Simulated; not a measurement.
# A MgS/LiCl heterostructure: alignment and tunnelling

Wanted: offsets, T(E) and decay with thickness for MgS/LiCl. The lead is MgS rock salt(001) and the layer set into it LiCl rock salt(001), on a common net of side 3.698 Å (+0.0 % and +1.6 % against typed lattice constants near PBE's). Layer spacings come from each crystal relaxed along the normal on that net, and the joins take the mean spacing. The first steps treat the bulk crystals alone. r2SCAN has lattice constants of its own, so the true strain differs.

Main program and level: unnamed code; r2SCAN DFT, plane waves, PAW files, in the first sound run; inputs show where later runs differ.

This is a report of a sequence of runs, with most program output left out.

The structure was built from a prototype and need not be the compound's stable phase.

**1. Set-up**

The structure is cubic, space group Fm-3m (No. 225). Conventional cell: a = 5.230 Å, b = 5.230 Å, c = 5.230 Å, α = 90.00°, β = 90.00°, γ = 90.00°. Nearest to S lie 6 Mg at 2.61 to 2.62 Å. Nearest to Mg lie 6 S at 2.61 to 2.62 Å. Farther neighbours and most contacts between anions are not listed.

**2. Relaxing along the normal, strain 0, crystal MgS rock salt(001)**

The crystal is held to the common net and relaxed along the normal.

input.yaml reads:

```yaml
crystal:
  lattice:
    - [3.698, 0.0, 0.0]
    - [0.0, 3.698, 0.0]
    - [0.0, 0.0, 5.2301667724]
  atoms:
    - { symbol: S, position: [0.0, 0.0, 0.0] }
    - { symbol: Mg, position: [0.5, 0.5, 0.0] }
    - { symbol: S, position: [0.5, 0.5, 0.5] }
    - { symbol: Mg, position: [0.0, 0.0, 0.5] }
kpoints:
  mp_grid: { grid: [6, 6, 6] }
scf:
  occupations: { method: fixed }
  max_iter: 120
hamiltonian:
  xc: r2scan
output: {}
relax:
  f_tol: 0.01
  max_steps: 40
  cell: { fix: [a, b, angles] }
```

Started as:

```
$ dft run input.yaml --threads 4 --pin off --max-ram 10240MiB --backend cpu --events-out ev --progress --plain --runs-dir out
```

Wall time 5.7 s (4 threads of Arm Neoverse V2, shared host); peak memory 0.5 GiB.

Relaxation path:

```csv
step,energy less that of the first step (eV),largest force component (eV/Å),pressure (GPa),volume (Å³)
1,0.0000,0.0000,-1.19,71.52
2,-0.0019,0.0000,-0.81,71.17
3,-0.0024,0.0000,-0.53,70.92
4*,-0.0023,0.0000,-0.53,70.92
```

Relaxation steps marked * repeat the geometry before them on a plane-wave basis chosen anew for their cell, so energy and pressure can jump there.

The run keeps the 32 symmetry operations that it works with, so distortions that break them were not tested.

```csv
cell as run,before,after,change
a (Å),3.698,3.698,+0.0 %
b (Å),3.698,3.698,+0.0 %
c (Å),5.230,5.186,-0.8 %
volume (Å³/atom),17.88,17.73,-0.8 %
```

Final coordinates:

```cif
data_structure
_symmetry_space_group_name_H-M 'P 1'
_symmetry_Int_Tables_number 1
_cell_length_a 3.6980
_cell_length_b 3.6980
_cell_length_c 5.1864
_cell_angle_alpha 90.000
_cell_angle_beta 90.000
_cell_angle_gamma 90.000
_cell_volume 70.92
loop_
_atom_site_label
_atom_site_type_symbol
_atom_site_fract_x
_atom_site_fract_y
_atom_site_fract_z
_atom_site_occupancy
S1 S 0.00000 0.00000 0.00000 1
Mg2 Mg 0.50000 0.50000 0.00000 1
S3 S 0.50000 0.50000 0.50000 1
Mg4 Mg 0.00000 0.00000 0.50000 1
```

Numbers from this step:

```
free energy  : -5671.1492 eV
Fermi energy : 6.092 eV
pressure     : -0.5337 GPa
```

The cell shrank by 0.8 % in volume.

**3. Band edges, strain 0, crystal MgS rock salt(001)**

The band edges of this cell are searched, off the mesh as well.

input.yaml reads:

```yaml
crystal:
  lattice:
    - [3.698, 0.0, 0.0]
    - [0.0, 3.698, 0.0]
    - [0.0, 0.0, 5.1863766892]
  atoms:
    - { symbol: S, position: [0.0, 0.0, 0.0] }
    - { symbol: Mg, position: [0.5, 0.5, 0.0] }
    - { symbol: S, position: [0.5, 0.5, 0.5] }
    - { symbol: Mg, position: [0.0, 0.0, 0.5] }
kpoints:
  mp_grid: { grid: [8, 8, 6] }
  band_path: { path: [VBM, CBM], npoints: 24 }
scf:
  occupations: { method: fixed }
  max_iter: 120
hamiltonian:
  xc: r2scan
output:
  eigenvalues: true
checkpoint:
  write: MgS.run
  compress: false
  write_wavefunctions: false
```

Wall time 4.8 s (4 threads); peak memory 0.47 GiB; 18 s of CPU time.

This step gave:

```yaml
free_energy: -5671.1504 eV
gap_on_the_k_mesh: 3.406 eV
gap_on_path: 3.406 eV, by band count; negative where bands overlap
edge_places_on_path: 0, 0 1/A along the path
```

Levels at VBM (eV): -4.24, -1.75, -1.75, -0.04, 0.00, 0.00, 3.41, 4.57, 4.90.

The searched edges give 3.41 eV, as on the mesh.

**4. Relaxing along the normal, strain 0.0155, crystal LiCl rock salt(001)**

System of this step: LiCl. The structure is tetragonal, space group I4/mmm (No. 139). Conventional cell: a = 3.698 Å, b = 3.698 Å, c = 5.094 Å, α = 90.00°, β = 90.00°, γ = 90.00°. Nearest to Cl lie 6 Li at 2.55 to 2.61 Å. Li has 6 Cl at 2.55 to 2.61 Å nearest. Farther neighbours and most contacts between anions are not listed.

input.yaml reads:

```yaml
crystal:
  lattice:
    - [3.698, 0.0, 0.0]
    - [0.0, 3.698, 0.0]
    - [0.0, 0.0, 5.0941667724]
  atoms:
    - { symbol: Cl, position: [0.0, 0.0, 0.0] }
    - { symbol: Li, position: [0.5, 0.5, 0.0] }
    - { symbol: Cl, position: [0.5, 0.5, 0.5] }
    - { symbol: Li, position: [0.0, 0.0, 0.5] }
kpoints:
  mp_grid: { grid: [6, 6, 6] }
scf:
  occupations: { method: fixed }
  max_iter: 120
hamiltonian:
  xc: r2scan
output: {}
relax:
  f_tol: 0.01
  max_steps: 40
  cell: { fix: [a, b, angles] }
```

It took 4.3 s on 4 threads; peak memory 0.49 GiB; 16 s of CPU time.

Relaxation path:

```csv
step,energy less that of the first step (eV),largest force component (eV/Å),pressure (GPa),volume (Å³)
1,0.0000,0.0000,-1.28,69.66
2,-0.0014,0.0000,-1.11,69.29
3,-0.0021,0.0000,-0.85,68.79
4*,-0.0020,0.0000,-0.85,68.79
```

Relaxation steps marked * repeat the geometry before them on a plane-wave basis chosen anew for their cell, so energy and pressure can jump there.

The run keeps the 32 symmetry operations that it works with, so distortions that break them were not tested.

```csv
"conventional cell, symmetrised",before,after,change
a (Å),3.698,3.698,+0.0 %
b (Å),3.698,3.698,+0.0 %
c (Å),5.094,5.030,-1.3 %
volume (Å³/atom),17.42,17.20,-1.3 %
```

The relaxed structure:

```xyz
4
Lattice="3.6980 0.0000 0.0000 0.0000 3.6980 0.0000 0.0000 0.0000 5.0303" Properties=species:S:1:pos:R:3 pbc="T T T"
Cl    0.0000    0.0000    0.0000
Li    1.8490    1.8490    0.0000
Cl    1.8490    1.8490    2.5152
Li    0.0000    0.0000    2.5152
```

Numbers from this step:

```
free energy  : -2585.5730 eV
Fermi energy : 1.196 eV
pressure     : -0.8530 GPa
```

The cell shrank by 1.3 % in volume.

**5. The bulk crystal and its band edges, strain 0.0155, crystal LiCl rock salt(001)**

The band edges of the next crystal.

input.yaml reads:

```yaml
crystal:
  lattice:
    - [3.698, 0.0, 0.0]
    - [0.0, 3.698, 0.0]
    - [0.0, 0.0, 5.0303006749]
  atoms:
    - { symbol: Cl, position: [0.0, 0.0, 0.0] }
    - { symbol: Li, position: [0.5, 0.5, 0.0] }
    - { symbol: Cl, position: [0.5, 0.5, 0.5] }
    - { symbol: Li, position: [0.0, 0.0, 0.5] }
kpoints:
  mp_grid: { grid: [8, 8, 6] }
  band_path: { path: [VBM, CBM], npoints: 24 }
scf:
  occupations: { method: fixed }
  max_iter: 120
hamiltonian:
  xc: r2scan
output:
  eigenvalues: true
checkpoint:
  write: LiCl.run
  compress: false
  write_wavefunctions: false
```

The job ended after 3.6 s (4 threads; peak memory 0.45 GiB; 13 s of CPU time).

Numbers from this step:

- gap on the k-mesh: 7.073 eV
- gap on path: 7.073 eV, by band count; negative where bands overlap
- edge places on path: 7.37e-4, 0.00424 1/A along the path

The electronic bands at the labelled points (eV, zero at the Fermi level (highest filled level under fixed occupations); v1 is the highest filled band, c1 the lowest empty one):

```csv
point,v4,v3,v2,v1,c1
VBM,-1.20,-0.12,0.00,0.00,7.07
halfway,-1.20,-0.12,0.00,0.00,7.07
CBM,-1.20,-0.12,0.00,0.00,7.07
```

The searched edges give 7.07 eV, as on the mesh.

**6. Transmission through the layer, stack MgS 7 / LiCl 1, barrier thickness 2.55 Å**

This step: r2SCAN DFT, plane waves, PAW files; ballistic transmission by layer matching, the first crystal as both leads.

System of this step: MgS (7) / LiCl (1). The cell holds 16 atoms: 7 S, 7 Mg, 1 Cl and 1 Li. Its edges and angles: a = 3.698 Å, b = 3.698 Å, c = 20.667 Å, α = 90.0°, β = 90.0°, γ = 90.0°. Regions: 0: MgS, 14 atoms (7 S and 7 Mg); 1: LiCl, 2 atoms (1 Cl and 1 Li). The structure's axis is c.

The layer is set into the first crystal, whose middle serves as both leads. T(E) is solved over a window about the lead's gap, at the wavevectors (0, 0).

input.yaml reads:

```yaml
crystal:
  lattice:
    - [3.698, 0.0, 0.0]
    - [0.0, 3.698, 0.0]
    - [0.0, 0.0, 20.6674687496]
  atoms:
    - { symbol: S, position: [0.0, 0.0, 0.0] }
    - { symbol: Mg, position: [0.5, 0.5, 0.0] }
    - { symbol: S, position: [0.5, 0.5, 0.1254719858] }
    - { symbol: Mg, position: [0.0, 0.0, 0.1254719858] }
    - { symbol: S, position: [0.0, 0.0, 0.2509439715] }
    - { symbol: Mg, position: [0.5, 0.5, 0.2509439715] }
    - { symbol: S, position: [0.5, 0.5, 0.3764159573] }
    - { symbol: Mg, position: [0.0, 0.0, 0.3764159573] }
    - { symbol: S, position: [0.0, 0.0, 0.501887943] }
    - { symbol: Mg, position: [0.5, 0.5, 0.501887943] }
    - { symbol: S, position: [0.5, 0.5, 0.6273599288] }
    - { symbol: Mg, position: [0.0, 0.0, 0.6273599288] }
    - { symbol: S, position: [0.0, 0.0, 0.7528319145] }
    - { symbol: Mg, position: [0.5, 0.5, 0.7528319145] }
    - { symbol: Cl, position: [0.5, 0.5, 0.8764159573] }
    - { symbol: Li, position: [0.0, 0.0, 0.8764159573] }
kpoints:
  mp_grid: { grid: [8, 8, 1] }
scf:
  occupations: { method: fixed }
  max_iter: 120
hamiltonian:
  xc: r2scan
output:
  eigenvalues: true
  transmission:
    leads: [[6, 8]]
    kpoints: [[0.0, 0.0]]
    e_range: [-1.5, 5.4]
    de: 0.09
  write_potential: true
  write_density: true
  volumetric_format: npy
```

Wall time 14 s (4 threads); peak memory 1.4 GiB.

A gap read on the k-mesh alone can miss the band edges.

This step gave:

| Item | Value |
| --- | --- |
| free energy | -21141.5933 eV |
| Fermi energy | 5.749 eV |
| gap on the k-mesh | 3.371 eV |
| potential step in the lower lead | 1.3 meV |
| slowest decay in the lead, at its filling level | 0.2662 Å⁻¹ |

One spin. Transmission, mean over the listed wavevectors against energy, zero at the highest filled level on the SCF mesh:

energy (eV), transmission, mean over the listed wavevectors and a bar:
```
    -1.50       0.41 ########
    -1.23       0.51 ##########
    -1.05       0.53 ###########
    -0.78       0.51 ##########
    -0.60       0.46 #########
    -0.33       0.35 #######
    -0.06       0.14 ###
     0.03       0.03 #
     0.12       0.00 
     0.39       0.00 
     0.66       0.00 
     0.84       0.00 
     1.11       0.00 
     1.29       0.00 
     1.56       0.00 
     1.83       0.00 
     2.01       0.00 
     2.28       0.00 
     2.55       0.00 
     2.73       0.00 
     3.00       0.00 
     3.18       0.00 
     3.45       0.00 
     3.72       0.13 ###
     3.90       0.28 ######
     4.17       0.58 ############
     4.44       0.96 ###################
     4.53       0.99 ####################
     4.62       0.67 #############
     4.89       1.09 ######################
     5.07       1.30 ##########################
     5.34       1.50 ##############################
```

Lower lead, k parallel (0, 0); values up to 1.5 1/Å, a degenerate pair printed once or twice; energies at which all values exceed this have no row. The Im kz of the slowest decaying states by energy, zero at the highest filled level on the SCF mesh:

```csv
energy (eV),decay 1 (Å⁻¹),decay 2 (Å⁻¹),decay 3 (Å⁻¹),decay 4 (Å⁻¹)
-1.50,0.751,1.31,-,-
-1.23,0.733,1.29,-,-
-0.96,0.715,1.26,-,-
-0.69,0.695,1.23,-,-
-0.42,0.675,1.20,-,-
-0.15,0.654,1.17,-,-
0.03,0.640,1.15,-,-
0.12,0.0768,0.103,0.632,1.14
0.39,0.153,0.263,0.609,1.11
0.66,0.196,0.343,0.585,1.08
0.93,0.224,0.399,0.559,1.04
1.20,0.245,0.440,0.531,1.01
1.47,0.259,0.471,0.501,0.973
1.74,0.269,0.468,0.496,0.935
2.10,0.275,0.420,0.521,0.883
2.37,0.275,0.379,0.535,0.841
2.64,0.272,0.331,0.545,0.797
2.91,0.264,0.274,0.552,0.750
3.18,0.200,0.253,0.557,0.700
3.45,0.0651,0.238,0.559,0.646
3.72,0.217,0.559,0.587,1.43
3.99,0.189,0.521,0.557,1.40
4.26,0.150,0.444,0.553,1.38
4.53,0.0846,0.351,0.547,1.35
4.80,0.219,0.539,1.32,1.47
5.07,0.530,1.29,1.46,-
5.34,0.518,1.27,1.44,-
```

Lower lead, k parallel (0, 0). Table of Re kz of states that move upwards by energy, zero at the highest filled level on the SCF mesh:

```csv
energy (eV),channel 1 (Å⁻¹),channel 2 (Å⁻¹),channel 3 (Å⁻¹)
-1.5000,-0.931,-0.931,-0.415
-1.2300,-0.755,-0.755,-0.364
-0.9600,-0.620,-0.620,-0.311
-0.7800,-0.539,-0.539,-0.275
-0.5100,-0.420,-0.420,-0.217
-0.2400,-0.293,-0.293,-0.149
0.0300,-0.106,-0.106,-0.0249
0.2100,-,-,-
0.4800,-,-,-
0.7500,-,-,-
1.0200,-,-,-
1.2900,-,-,-
1.4700,-,-,-
1.7400,-,-,-
2.0100,-,-,-
2.2800,-,-,-
2.4600,-,-,-
2.7300,-,-,-
3.0000,-,-,-
3.2700,-,-,-
3.5400,-1.12,-,-
3.7200,-1.03,-,-
3.9900,-0.946,-,-
4.2600,-0.881,-,-
4.5300,-0.825,-,-
4.7100,-0.791,0.0644,-
4.9800,-1.16,-0.742,0.152
5.2500,-0.932,-0.696,0.211
```

At the listed wavevectors the lead's channels close after +0.03 eV and open again at +3.54 eV (grid energies). At +3.74 eV, 0.2 eV over the upper of these grid energies, the mean transmission is 0.15, and at -0.17 eV it is 0.24. In the worse lead the potential repeats within 1.3 meV, which the program lets pass.

**7. Transmission through the layer, stack MgS 7 / LiCl 2, barrier thickness 5.07 Å**

System of this step: MgS (7) / LiCl (2). The cell holds 18 atoms: 7 S, 7 Mg, 2 Cl and 2 Li. Its edges and angles: a = 3.698 Å, b = 3.698 Å, c = 23.330 Å, α = 85.5°, β = 85.5°, γ = 90.0°. Regions: 0: MgS, 14 atoms (7 S and 7 Mg); 1: LiCl, 4 atoms (2 Cl and 2 Li). The structure's axis is c.

A thicker layer on the same net, with the same lead.

input.yaml reads:

```yaml
crystal:
  lattice:
    - [3.698, 0.0, 0.0]
    - [0.0, 3.698, 0.0]
    - [1.849, 1.849, 23.1826190871]
  atoms:
    - { symbol: S, position: [0.0, 0.0, 0.0] }
    - { symbol: Mg, position: [0.5, 0.5, 0.0] }
    - { symbol: S, position: [0.444070419, 0.444070419, 0.111859162] }
    - { symbol: Mg, position: [-0.055929581, -0.055929581, 0.111859162] }
    - { symbol: S, position: [-0.111859162, -0.111859162, 0.223718324] }
    - { symbol: Mg, position: [0.388140838, 0.388140838, 0.223718324] }
    - { symbol: S, position: [0.332211257, 0.332211257, 0.3355774861] }
    - { symbol: Mg, position: [-0.167788743, -0.167788743, 0.3355774861] }
    - { symbol: S, position: [-0.223718324, -0.223718324, 0.4474366481] }
    - { symbol: Mg, position: [0.276281676, 0.276281676, 0.4474366481] }
    - { symbol: S, position: [0.2203520949, 0.2203520949, 0.5592958101] }
    - { symbol: Mg, position: [-0.2796479051, -0.2796479051, 0.5592958101] }
    - { symbol: S, position: [-0.3355774861, -0.3355774861, 0.6711549721] }
    - { symbol: Mg, position: [0.1644225139, 0.1644225139, 0.6711549721] }
    - { symbol: Cl, position: [0.1093344902, 0.1093344902, 0.7813310196] }
    - { symbol: Li, position: [-0.3906655098, -0.3906655098, 0.7813310196] }
    - { symbol: Cl, position: [-0.4449119763, -0.4449119763, 0.8898239525] }
    - { symbol: Li, position: [0.0550880237, 0.0550880237, 0.8898239525] }
kpoints:
  mp_grid: { grid: [8, 8, 1] }
scf:
  occupations: { method: fixed }
  max_iter: 120
hamiltonian:
  xc: r2scan
output:
  eigenvalues: true
  transmission:
    leads: [[6, 8]]
    kpoints: [[0.0, 0.0]]
    e_range: [-1.5, 5.4]
    de: 0.09
  write_potential: true
  write_density: true
  volumetric_format: npy
  elf: true
```

It took 23 s on 4 threads; peak memory 1.8 GiB.

This step gave:

```
free energy                      : -22434.3959 eV
Fermi energy                     : 5.534 eV
gap on the k-mesh                : 3.597 eV
potential step in the lower lead : 1.2 meV
```

One spin. Table of transmission, mean over the listed wavevectors by energy, zero at the highest filled level on the SCF mesh:

energy (eV), transmission, mean over the listed wavevectors and a bar:
```
  -1.5000      0.040 #
  -1.2300      0.040 #
  -0.9600      0.036 #
  -0.7800      0.032 #
  -0.5100      0.025 #
  -0.2400      0.014 
   0.0300      0.001 
   0.2100      0.000 
   0.4800      0.000 
   0.7500      0.000 
   1.0200      0.000 
   1.2900      0.000 
   1.4700      0.000 
   1.7400      0.000 
   2.0100      0.000 
   2.2800      0.000 
   2.4600      0.000 
   2.7300      0.000 
   3.0000      0.000 
   3.2700      0.000 
   3.5400      0.000 
   3.7200      0.000 
   3.9900      0.000 
   4.2600      0.008 
   4.5300      0.459 ##############
   4.7100      0.988 ##############################
   4.9800      0.793 ########################
   5.2500      0.751 #######################
```

Valence density in the ca plane at fractional y = 0.109, with atoms of Cl and Li within 0.2 Å of it. It is the smooth field of the valence electrons, not physical close to the nuclei.

Ten steps, logarithmic in the rise over the least value, from '0' (0 e/Å³) to '9' (17 e/Å³), each cell a mean:
```
44310034200123332100000000011110001122100001
33210012100123332100000000011110000000000000
22100001000012221100000000011110000000000000
11000011100011111000111100011110000000000000
00000011110000100001222110001100001221000000
00000011110000000001233210001100012333210000
11000011110000000001233311013310123444310145
32100001100001110001233210003420123444321379
43210011000012211001122210001100023444321279
44310023100122321100011100001100012333210146
```
Columns run along c (16.0 Å, from fractional 0.00 to 0.69 of the cell), rows up along a (3.7 Å).

ELF in the ca plane at fractional y = 0.109, with atoms of Cl and Li within 0.2 Å of it. It is the smooth field of the valence electrons, not physical close to the nuclei.

Ten even steps from '0' (0.02) to '9' (0.97), each cell a mean:
```
00010035765202578762000000158888862025105887
00000146776300134320001100025788630000003788
11110136776300001000011110001344200000001478
56652025665201233210011110000000000000000134
78875112222113677641001110001221000000000001
88887400000026888874100000025776410000000123
88887510120048887887202210268888740000001467
88887400121058865787213330388878862011004788
78885200000037887887213340388527872189306888
35653113321015888886102320378757872199406886
```
Columns run along c (16.0 Å, from fractional 0.31 to 1.00 of the cell), rows up along a (3.7 Å). Atoms in or near the plane, at fractional coordinates: Cl at (0.78, 0.11), Li at (0.89, 0.06).

Electrostatic potential energy in the ca plane at fractional y = 0.109, with atoms of Cl and Li within 0.2 Å of it. With pseudopotentials it is smooth inside the atoms' cores, unlike the true potential.

Values in eV, 6 rows by 16 columns, each cell a mean:
```
  3   7   9   8  10   8   8   8   2   6   0  -4   7  -4   6  -8
  4   7   9   8  10   8   9  10   9  10   9   9   9   8   9   7
  6   8   8   5   9   8   9   9   8   9  10   9  10   9  10   9
  0   5   3  -6   6  -6  -2   5  -4   6   5   5   9   8   9   9
  2   5   3 -12   5 -20 -16  -1 -32  -2 -18 -19   6  -4   7   3
  6   8   7   2   7  -5  -5   2 -26  -1 -21 -26   3 -21   3 -15
```
Columns run along c (16.0 Å, from fractional 0.31 to 1.00 of the cell; values clipped at the 3rd and 97th percentile), rows up along a (3.7 Å). Atoms in or near the plane, at fractional coordinates: Cl at (0.78, 0.11), Li at (0.89, 0.06).

At the listed wavevectors the lead's channels close after +0.03 eV and open again at +3.54 eV (grid energies). At +3.74 eV, 0.2 eV over the upper of these grid energies, the mean transmission is 2.7e-5, and at -0.17 eV it is 0.011. In the worse lead the potential repeats within 1.2 meV, which the program lets pass.

(Part 1 of 3 ends here.)

[Logs are printed without paths, hosts, clocks, repeated set-up lines and the standing remarks that a program may print on its own settings, such as how far it seeks lower states.]

[Hosts, paths, dates, database ids (printed as entryN), source tags and the programs' standing remarks are cut or masked in the printed files.]
